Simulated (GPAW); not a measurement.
**1 ML Co on Ir(001), 3 substrate layers: one coupling from two orders, and a test**

Aim: get Heisenberg couplings of 1 ML Co on Ir(001), 3 substrate layers from the energies of collinear orders, with pencil and paper, and test them on an order left out of the fit.

Program: GPAW 26.7.0. Level of theory: PBE; plane waves with GPAW's PAW setups, scalar-relativistic. Results are calculated unless marked as measured.

### Step 1. The starting structure

The cell holds 4 atoms: 3 Ir and 1 Co. Cell: a = 2.709 Å, b = 2.709 Å, c = 19.596 Å, α = 90.0°, β = 90.0°, γ = 90.0°. pseudomorphic film on the substrate's lattice, hard-sphere layer spacings, unrelaxed, 14 A of vacuum. Vacuum lies along c.

### Step 2. The parallel order

All energies count from this run.

order1.py reads:

```python
import json
import numpy as np
from ase import Atoms
from ase.parallel import paropen, parprint
from gpaw import GPAW

atoms = Atoms(['Ir', 'Ir', 'Ir', 'Co'],
    cell=[[2.709068, 0.0, 0.0],
         [0.0, 2.709068, 0.0],
         [0.0, 0.0, 19.595874]],
    scaled_positions=[[0.0, 0.0, 0.357218],
         [0.5, 0.5, 0.454973],
         [0.0, 0.0, 0.552729],
         [0.5, 0.5, 0.642782]],
    pbc=True,
    magmoms=[0.0, 0.0, 0.0, 2.0])
atoms.calc = GPAW(mode={'name': 'pw', 'ecut': 500},
    xc='PBE',
    kpts={'size': (12, 12, 1), 'gamma': True},
    occupations={'name': 'fermi-dirac', 'width': 0.05},
    convergence={'density': 1e-05, 'energy': 1e-05},
    maxiter=250,
    symmetry={'tolerance': 1e-4},
    txt='order1.txt')
e = atoms.get_potential_energy(force_consistent=True)
res = {'free_energy': e, 'energy_sigma0': atoms.get_potential_energy(), 'fermi_energy': atoms.calc.get_fermi_level()}
res['moments'] = atoms.get_magnetic_moments().tolist()
res['total'] = atoms.get_magnetic_moment()
parprint('site moments (muB):', np.round(res['moments'], 3))
parprint(f"total moment: {res['total']:.3f} muB")
parprint(f'free energy: {e:.6f} eV')
atoms.calc.write('order1.gpw')
with paropen('results.json', 'w') as f:
    json.dump(res, f)
```

On the command line:

```console
$ OMP_NUM_THREADS=1 mpirun -n 4 gpaw python order1.py > order1.log
```

Numbers of over 12 decimals in the logs are rounded to 6 here.

Log:

```text
site moments (muB): [ 0.112 -0.04   0.205  1.895]
total moment: 2.206 muB
free energy: -33.734903 eV

--- order1.txt ---
Input parameters:
  mode=PW(ecut=500),
  convergence={'density': 1e-05, 'energy': 1e-05},
  kpts=MonkhorstPack(size=(12, 12, 1), gamma=True),
  maxiter=250,
  occupations=Occupations(name='fermi-dirac', width=0.05),
  symmetry=Symmetry(tolerance=0.0001),
  xc=XC(name='PBE')

[...]
|         22 |         0.045 |     1.000 |         0.732 |     1.000 |
[...]
|         31 |         3.056 |     0.000 |         3.287 |     0.000 |
|         32 |         3.103 |     0.000 |         3.287 |     0.000 |
|         33 |         3.782 |     0.000 |         3.886 |     0.000 |
|        ... |               |           |               |           |
|         37 |        10.175 |     0.000 |        10.219 |     0.000 |

No gap
No difference between direct/indirect transitions

[key lines of the parts left out:]
Free energy:     -33.734903
Converged in 28 steps
dipole moment: (-19.628530, -19.628530, 0.076449)  # |e|*Ang
Fermi level: 2.100
```

The job ended after 48 s (4 MPI ranks of Intel Xeon 6975P-C (Granite Rapids), shared host; peak memory 1 GiB).

Spin moment in the augmentation sphere by atom:

| atom | spin moment in the augmentation sphere (μB) |
| --- | --- |
| Ir1 | 0.11 |
| Ir2 | -0.04 |
| Ir3 | 0.21 |
| Co4 | 1.89 |

Numbers from this step:

- magnetization: 2.206 μB
- final state: ferromagnetic

After 28 cycles the largest moment stands at 1.89 μB.

### Step 3. The orders used for the fit

The other orders were run with the same settings, on meshes that hold the same points. Free energies (smearing 0.05 eV, its entropy term included) are divided by the number of Co atoms; q is in fractions of the reciprocal vectors of the first run's cell.

| order | atoms | mesh | free energy (eV) | eV per Co | largest moment (μB) |
| --- | --- | --- | --- | --- | --- |
| F + | 4 | 12×12×1 | -33.7349 | -33.7349 | 1.89 |
| AF q=(1/2,1/2,0) +- | 8 | 6×12×1 | -67.2117 | -33.6059 | 1.61 |

### Step 4. Counting neighbours

With E = −Σ J e_i·e_j over ordered pairs of unit vectors, turning a neighbour from parallel to opposed costs 2J a Co atom. So an order lies 2 Σ n J over the parallel one, n being the opposed neighbours in each shell.

| shell | distance (Å) | neighbours | opposed in AF q=(1/2,1/2,0) +- | opposed in AF q=(0,1/2,0) +- |
| --- | --- | --- | --- | --- |
| J1 | 2.71 | 4 | 4 | 2 |
| J2 | 3.83 | 4 | 0 | 4 |

Only J1 is kept.

### Step 5. Solving

```
2 × 4 × J1 = +129.05 meV    (AF q=(1/2,1/2,0) +-)
J1 = +16.13 meV
```

### Step 6. The test

The couplings now give the orders that were left out:

```
2 × 2 × (+16.13) = +64.52 meV    (AF q=(0,1/2,0) +-)
```

The runs themselves:

| order | atoms | mesh | free energy (eV) | eV per Co | largest moment (μB) | over the parallel order (meV) | foretold (meV) |
| --- | --- | --- | --- | --- | --- | --- | --- |
| AF q=(0,1/2,0) +- | 8 | 12×6×1 | -67.3322 | -33.6661 | 1.71 | +68.80 | +64.52 |

### Step 7. Summary of results

```yaml
j1_co_co_at_2p71_a: 16.1 meV
largest_miss_on_the_orders_left_out: 4.3 meV
```

**Reading.** The model misses the order left out by 4.3 meV, 3.3 % of the span of the orders, so it holds on this test. The first dropped shell that the test feels is J2 at 3.83 Å. The site moments spread by 15 % over the orders, so moments are not rigid and part of the miss lies outside a spin model. In a metal couplings reach far, and the mesh was not tested. The couplings are effective ones: further shells with opposed neighbours are folded into them or show in the miss. No mean-field temperature is given: it needs a model that holds, an unfrustrated order and couplings in all three dimensions.

[Logs and program files are shortened in this print: banners, set-up blocks, solver, clock and traceback lines can be left out without a mark of their own.]

[Logs are printed without paths, hosts, clocks, repeated set-up lines and the standing remarks that a program may print on its own settings, such as how far it seeks lower states.]

[Hosts, paths, dates, database ids (printed as entryN), source tags and the programs' standing remarks are cut or masked in the printed files.]

[Where a cell is said to come from a database of computed structures, the database is the Materials Project.]
